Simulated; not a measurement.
# 1T-PbClBr monolayer in a perpendicular field

What dipole does a perpendicular field induce in the 1T-PbClBr monolayer, and does the gap follow? A positive field points along +c.

Method: plane-wave DFT, PBE-D3(BJ), built-in PAW.

This is a report of a sequence of runs, with most program output left out.

### Step 1. The structure

The cell holds 3 atoms: 1 Br, 1 Pb and 1 Cl. Its edges and angles: a = 3.500 Å, b = 3.500 Å, c = 36.992 Å, α = 90.0°, β = 90.0°, γ = 120.0°. Vacuum lies along c.

### Step 2. Relaxation

The starting cell is a guess, so the in-plane lattice and the atoms are relaxed first, with the slab cut off from its images along the normal.

File input.yaml:

```yaml
crystal:
  lattice:
    - [3.499742, 0.0, 0.0]
    - [-1.749871, 3.0308654787, 0.0]
    - [0.0, 0.0, 36.9918058107]
  atoms:
    - { symbol: Br, position: [0.6666666667, 0.3333333333, 0.459561236] }
    - { symbol: Pb, position: [0.0, 0.0, 0.5040937073] }
    - { symbol: Cl, position: [0.3333333333, 0.6666666667, 0.540438764] }
  periodic: [true, true, false]
kpoints:
  mp_grid: { grid: [12, 12, 1] }
hamiltonian:
  xc: pbe
  dispersion: d3bj
scf:
  occupations: { method: fermi_dirac, width: 0.05 }
  convergence: { dr2_threshold: 1.0e-09 }
relax:
  f_tol: 0.004
  max_steps: 90
  cell: {}
output:
  write_potential: true
  write_density: true
  volumetric_format: npy
```

On the command line:

```
$ dft run input.yaml --threads 2 --pin off --max-ram 3072MiB --backend cpu --events-out ev --progress --plain --runs-dir out
```

The job ended after 3.4 min (2 threads of Arm Neoverse N1, shared host; peak memory 0.74 GiB; 6.8 min of CPU time).

The steps of the relaxation:

```tsv
step	energy less that of the first step (eV)	largest force component (eV/Å)	volume (Å³)
1	0.0000	6.7960	392.38
2	-2.3048	3.9932	402.81
3	-3.7799	1.0628	439.14
4	-4.1976	0.2908	480.54
5	-4.3909	0.0246	523.84
6	-4.4536	0.1160	569.26
7	-4.4553	0.0698	569.77
8	-4.4562	0.0050	570.70
9	-4.4562	0.0004	570.77
10*	-4.5050	0.0007	570.77
11	-4.5241	0.0120	592.92
12	-4.5283	0.0037	609.16
13*	-4.5288	0.0037	609.16
```

Relaxation steps marked * repeat the geometry before them on a plane-wave basis chosen anew for their cell, so energy and pressure can jump there.

The run keeps the 6 symmetry operations that it works with, so distortions that break them were not tested.

```tsv
cell as run	before	after	change
a (Å)	3.500	4.361	+24.6 %
b (Å)	3.500	4.361	+24.6 %
```

The atoms that moved most (Å, along periodic axes as changes of fractional coordinates times the final cell, across vacuum about the mean position):

```tsv
atom	dx	dy	dz	length
Cl3	0.000	0.000	0.126	0.126
Br1	0.000	0.000	-0.106	0.106
Pb2	0.000	0.000	-0.021	0.021
```

Final coordinates:

```cif
data_structure
_symmetry_space_group_name_H-M 'P 1'
_symmetry_Int_Tables_number 1
_cell_length_a 4.3606
_cell_length_b 4.3606
_cell_length_c 36.9918
_cell_angle_alpha 90.000
_cell_angle_beta 90.000
_cell_angle_gamma 120.000
_cell_volume 609.16
loop_
_atom_site_label
_atom_site_type_symbol
_atom_site_fract_x
_atom_site_fract_y
_atom_site_fract_z
_atom_site_occupancy
Br1 Br 0.66667 0.33333 0.45671 1
Pb2 Pb 0.00000 0.00000 0.50353 1
Cl3 Cl 0.33333 0.66667 0.54385 1
```

Numbers from this step:

```
gap on the k-mesh : 2.984 eV
```

The lattice constant a goes from 3.500 to 4.361 Å.

### Step 3. Atoms held, field 0, start network

A sawtooth potential applies the field, turning back in the middle of the vacuum. With the dipole correction the typed value is the field outside the slab. The induced dipole is small, so the SCF threshold is tight.

The cell differs from the one that the last finished run ended in (c 36.992 → 21.224 Å).

File input.yaml:

```yaml
crystal:
  lattice:
    - [4.3606049173, 0.0, 0.0]
    - [-2.1803024587, 3.7763946343, 0.0]
    - [0.0, 0.0, 21.2238066042]
  atoms:
    - { symbol: Br, position: [0.6666666667, 0.3333333333, 0.4240521113] }
    - { symbol: Pb, position: [0.0, 0.0, 0.5056693937] }
    - { symbol: Cl, position: [0.3333333333, 0.6666666667, 0.5759478887] }
kpoints:
  mp_grid: { grid: [18, 18, 1] }
  band_path:
    path: [[0, 0, 0], [0.5, 0, 0], [0.33333333, 0.33333333, 0], [0, 0, 0]]
    npoints: 16
hamiltonian:
  xc: pbe
  dispersion: d3bj
scf:
  occupations: { method: fermi_dirac, width: 0.02585 }
  convergence: { dr2_threshold: 1.0e-10 }
efield:
  axis: 3
  dipole_correction: true
  ramp_position: 0.97
  ramp_width: 0.06
  amplitude: 0
output:
  dos: { projected: true, e_range: [-6, 5] }
  write_potential: true
  write_density: true
  volumetric_format: npy
  elf: true
```

Elapsed: 39 s, on 2 threads; peak memory 0.65 GiB; 77 s of CPU time.

This step gave:

```
dipole along the normal            : -0.007353 e·Å
gap along the path                 : 2.984 eV
smallest direct gap along the path : 3.414 eV
step between the vacuum levels     : 0.08079 eV
ionisation energy, upper face      : 7.209 eV
electron affinity, upper face      : 4.225 eV
ionisation energy, lower face      : 7.129 eV
gap, the smaller of path and mesh  : 2.984 eV
```

Running mean over a fixed 2.5 Å (it still follows the layers) of the planar mean; the ramp of the sawtooth is left out. The electron's electrostatic potential energy less the Fermi level by z:

z (Å), electron's electrostatic potential energy less the Fermi level (eV) and a bar from the least value:
```
     2.95       5.60 ##############################
     3.39       5.60 ##############################
     3.83       5.60 ##############################
     4.13       5.60 ##############################
     4.57       5.60 ##############################
     5.01       5.60 ##############################
     5.45       5.60 ##############################
     5.90       5.59 ##############################
     6.19       5.57 ##############################
     6.63       5.47 #############################
     7.07       5.08 ############################
     7.52       3.75 ########################
     7.96       1.79 ###################
     8.40       0.11 ##############
     8.70      -0.74 ############
     9.14      -2.41 #######
     9.58      -4.12 ##
    10.02      -4.81 
    10.46      -4.46 #
    10.76      -4.27 ##
    11.20      -4.41 #
    11.64      -3.60 ###
    12.09      -1.78 #########
    12.53       0.19 ##############
    12.82       1.31 #################
    13.26       2.83 ######################
    13.71       4.34 ##########################
    14.15       5.31 #############################
    14.59       5.60 ##############################
    15.03       5.66 ##############################
    15.33       5.67 ##############################
    15.77       5.68 ##############################
    16.21       5.68 ##############################
    16.65       5.68 ##############################
    17.10       5.68 ##############################
    17.39       5.68 ##############################
    17.83       5.68 ##############################
    18.28       5.68 ##############################
```

The density of states has structure finer than the step of the table below, so its rows give means over 0.25 eV, whole bins alone (the curve runs from -6 to 3.43 eV). Peaks (eV: height): -4.150: 9.32, -3.270: 8.06, -2.550: 23.7, -2.440: 43.0, -1.640: 13.5.

The density of states by energy, zero at the Fermi level of the run, which the smearing sets inside the gap; means over each step:

```tsv
energy (eV)	density of states (states/eV a cell)
-4.50	0
-4.25	3.56
-4.00	3.35
-3.75	3.57
-3.50	4.67
-3.25	5.41
-3.00	2.47
-2.75	2.21
-2.50	15.9
-2.25	1.41
-2.00	0.171
-1.75	5.36
-1.50	2.31
-1.25	0
-1.00	0
-0.75	0
-0.50	0
-0.25	0
0.00	0
0.25	0
0.50	0
0.75	0
1.00	0
1.25	0
1.50	0.168
1.75	0.354
2.00	0.553
2.25	2.54
2.50	1.93
2.75	2.05
3.00	2.88
3.25	3.20
```

Projected DOS per atom over height of the atomic layer and energy from the Fermi level. Layers: Br Pb Cl from below.

Ten even steps from '_' (0.0 states/eV) to '@' (4.9 states/eV), each cell a mean:
```
__==__
__--__
__--__
______
______
______
______
______
______
______
______
--..::
..____
@@__==
--__::
::..++
....==
::..--
______
______
______
______
```
Columns: height of the atomic layer (Å) from 9 to 12.2 (not evenly spaced); rows upwards: energy from the Fermi level (eV) from -5.96 to 3.4.

The electronic bands at the labelled points (eV, zero at the Fermi level of the run, which the smearing sets inside the gap):

```tsv
point	band 11	band 12	band 13	band 14	band 15	band 16	band 17	band 18
Γ	-2.65	-2.30	-2.30	-1.96	1.46	3.13	3.13	5.02
halfway	-3.04	-2.54	-2.38	-1.65	2.19	3.12	3.50	5.70
M	-3.26	-2.49	-2.45	-1.89	2.30	3.74	3.82	5.83
halfway	-3.39	-2.58	-2.47	-1.66	2.73	3.52	3.79	6.22
K	-3.66	-2.61	-2.49	-1.53	3.21	3.33	3.73	6.95
halfway	-3.00	-2.59	-2.44	-1.59	2.62	2.85	3.61	5.96
Γ	-2.65	-2.30	-2.30	-1.96	1.46	3.13	3.13	5.02
```

Electrostatic potential energy in the ca plane at fractional y = 0.000, with atoms of Pb within 0.2 Å of it. With pseudopotentials it is smooth inside the atoms' cores, unlike the true potential.

Ten even steps from '0' (-36 eV) to '9' (3 eV), each cell a mean:
```
99999999999999998500000689999999999999999999
99999999999999998730004789999999999999999999
99999999999999999876567899999999999999999999
99999999999999999988888999999999999999999999
99999999999999999999999999999999999999999999
99999999999999989999999999999999999999999999
99999999999999999999899999999999999999999999
99999999999999999887778999999999999999999999
99999999999999998862136899999999999999999999
99999999999999998610001689999999999999999999
99999999999999998500200589999999999999999999
```
Columns run along c (16.0 Å, from fractional 0.16 to 0.92 of the cell; values clipped at the 3rd and 97th percentile), rows up along a (4.4 Å). Atoms in or near the plane, at fractional coordinates: Pb at (0.51, 0.00).

ELF in the ca plane at fractional y = 0.000, with atoms of Pb within 0.2 Å of it. It is the smooth field of the valence electrons, not physical close to the nuclei.

Ten even steps from '0' (0.00) to '9' (0.76), each cell a mean:
```
00000000000000000000145200453100000000000000
00000000000000000000124544542000000000000000
00000000000000001233222444321111000000000000
00000000000000013578742111124654200000000000
00000000000000125799984100268876310000000000
00000000000000125799985101378986310000000000
00000000000000024689863111247775310000000000
00000000000000012456422233212332100000000000
00000000000000000111123555421000000000000000
00000000000000000000135422552000000000000000
00000000000000000000145100354100000000000000
```
Columns run along c (16.0 Å, from fractional 0.09 to 0.84 of the cell), rows up along a (4.4 Å). Atoms in or near the plane, at fractional coordinates: Pb at (0.51, 0.00).

Valence density in the ca plane at fractional y = 0.000, with atoms of Pb within 0.2 Å of it. It is the smooth field of the valence electrons, not physical close to the nuclei.

Ten steps, logarithmic in the rise over the least value, from '0' (0.00 × 1e0 e/Å³) to '9' (9.00 × 1e0 e/Å³), each cell a mean:
```
00000000000000001368986310000000000000000000
00000000000000001246764210000000000000000000
00000000000000011123332110000000000000000000
00000000000001111111111111000000000000000000
00000000000001222211111221100000000000000000
00000000000001222211011222100000000000000000
00000000000001122111111121100000000000000000
00000000000000111122221111000000000000000000
00000000000000011235543210000000000000000000
00000000000000001357875310000000000000000000
00000000000000001479996310000000000000000000
```
Columns run along c (16.0 Å, from fractional 0.16 to 0.92 of the cell), rows up along a (4.4 Å). Atoms in or near the plane, at fractional coordinates: Pb at (0.51, 0.00).

The gap is 2.98 eV, with the valence edge 7.21 eV and the conduction edge 4.23 eV under the upper vacuum level. Spin-orbit coupling, left out in this run, matters for the bands of elements this heavy.

### Step 4. Single point, field 0.1 V/Å

Edit input.yaml of step 3 so:

```diff
@@ -23,7 +23,6 @@
   dipole_correction: true
-  ramp_position: 0.97
-  ramp_width: 0.06
-  amplitude: 0
+  ramp_position: 0.9397
+  ramp_width: 0.1121
+  amplitude: 0.1
 output:
-  dos: { projected: true, e_range: [-6, 5] }
   write_potential: true
@@ -31,2 +30 @@
   volumetric_format: npy
-  elf: true
```

Wall time 41 s (2 threads); peak memory 0.64 GiB; 81 s of CPU time.

The dipole is 0.0328 e·Å, 0.0401 e·Å from its value without field, and the gap 2.986 eV.

### Step 5. Single point, field -0.1 V/Å

Edit input.yaml of step 4 so:

```diff
@@ -25,3 +25,3 @@
   ramp_width: 0.1121
-  amplitude: 0.1
+  amplitude: -0.1
 output:
```

Wall time 41 s (2 threads); peak memory 0.64 GiB.

The dipole is -0.0475 e·Å, -0.0401 e·Å from its value without field, and the gap 2.982 eV.

### Step 6. Response, atoms held

This step: plane-wave DFT, PBE-D3(BJ), built-in PAW; response to a field along the normal, atoms held.

The dipoles give the slope, and the difference of two potentials shows where the field is screened.

Numbers from this step:

```
equivalent conductor thickness p/(ε₀AE) : 4.409 Å
distance between the outer atoms        : 3.224 Å
```

The dipole of the cell by applied field:

```tsv
applied field (V/Å)	dipole of the cell (e·Å)
-0.1000	-0.0475
0.0000	-0.00735
0.1000	0.0328
```

Local field over the applied field, running mean. From the potentials at -0.1 and 0.1 V/Å; running mean over 2.5 Å. Table of local field over applied field by z:

z (Å), local field over applied field and a bar from the least value:
```
     4.13      1.000 ##############################
     4.57      0.999 ##############################
     5.01      0.998 ##############################
     5.45      0.994 ##############################
     5.90      0.984 #############################
     6.34      0.957 #############################
     6.78      0.900 ###########################
     7.22      0.799 #######################
     7.66      0.668 ###################
     8.11      0.524 ##############
     8.55      0.381 #########
     8.99      0.261 ####
     9.43      0.182 ##
     9.87      0.146 
    10.32      0.133 
    10.91      0.145 
    11.35      0.177 ##
    11.79      0.233 ###
    12.23      0.327 #######
    12.68      0.454 ###########
    13.12      0.596 ################
    13.56      0.730 #####################
    14.00      0.846 #########################
    14.44      0.927 ###########################
    14.89      0.971 #############################
    15.33      0.989 ##############################
    15.77      0.996 ##############################
    16.21      0.999 ##############################
    16.65      1.000 ##############################
    17.10      1.000 ##############################
```

Electrons, planar mean, per unit field. The induced electron density by z:

```tsv
z (Å)	induced electron density (e/Å³ per V/Å)
4.13	7.5e-7
4.42	1.6e-6
4.86	5.2e-6
5.16	1.1e-5
5.60	3.4e-5
5.90	6.9e-5
6.19	1.4e-4
6.63	3.7e-4
6.93	6.9e-4
7.22	0.00122
7.66	0.00247
7.96	0.00321
8.40	0.00256
8.70	0.00154
8.99	9.8e-4
9.43	4.7e-4
9.73	-4.1e-5
10.02	-3.6e-4
10.46	-3.2e-4
10.76	6.7e-5
11.20	3.2e-4
11.50	-2.3e-4
11.79	-9.1e-4
12.23	-0.00136
12.53	-0.00187
12.82	-0.00267
13.26	-0.00278
13.56	-0.00196
14.00	-8.9e-4
14.30	-4.8e-4
14.59	-2.5e-4
15.03	-8.8e-5
15.33	-4.2e-5
15.62	-2.0e-5
16.07	-6.3e-6
16.36	-2.9e-6
16.80	-8.7e-7
17.10	-3.8e-7
```

The smaller of the gaps on the path and on the k-mesh, counted as 0 under 0.03 eV. The gap stays at 2.98 eV for applied field from -0.1 to 0.1 V/Å.

By hand: between -0.1 and 0.1 V/Å the dipole changes by 0.08025 e·Å, a slope of 0.4013 e·Å²/V. A perfect conductor of thickness t has p = ε₀AEt, so t = 180.95 × 0.4013 / 16.467 = 4.41 Å (e/ε₀ = 180.95 V·Å, A in Å²).

The induced dipole is that of a conductor 4.41 Å thick.

### Step 7. Summary of results

```yaml
gap_without_field: 2.98 eV
ionisation_energy_upper_face: 7.21 eV
electron_affinity_upper_face: 4.23 eV
step_between_the_vacuum_levels: 0.0808 eV
equivalent_conductor_thickness_atoms_held: 4.41 Å
```

What this shows: The induced dipole equals that of a perfect conductor 4.41 Å thick, while the outer atoms lie 3.22 Å apart; an out-of-plane ε follows only once a thickness t is chosen, by 1 − 1/ε = 4.41 Å / t. The two faces differ: the vacuum level above lies 0.08 eV higher than the one below. The gap stays within 0.01 eV of 2.98 eV over the fields run, up to 0.1 V/Å in size. Semilocal functionals give gaps that are too small, and excitons are not included. Spin-orbit coupling is left out, which matters for the bands of elements this heavy.

[Logs are printed without paths, hosts, clocks, repeated set-up lines and the standing remarks that a program may print on its own settings, such as how far it seeks lower states.]

[Hosts, paths, dates, database ids (printed as entryN), source tags and the programs' standing remarks are cut or masked in the printed files.]

[Maps of the electrostatic potential energy from the program leave out the sawtooth potential of an applied field or a dipole correction, so their vacuum need not be flat; planar profiles and work functions include it.]

[The density of states shown here was stored with 400 of the rows of the run's finer table, so its peaks can read low, often by over a quarter, or be missed, and its means over a window can be off by a tenth or more.]
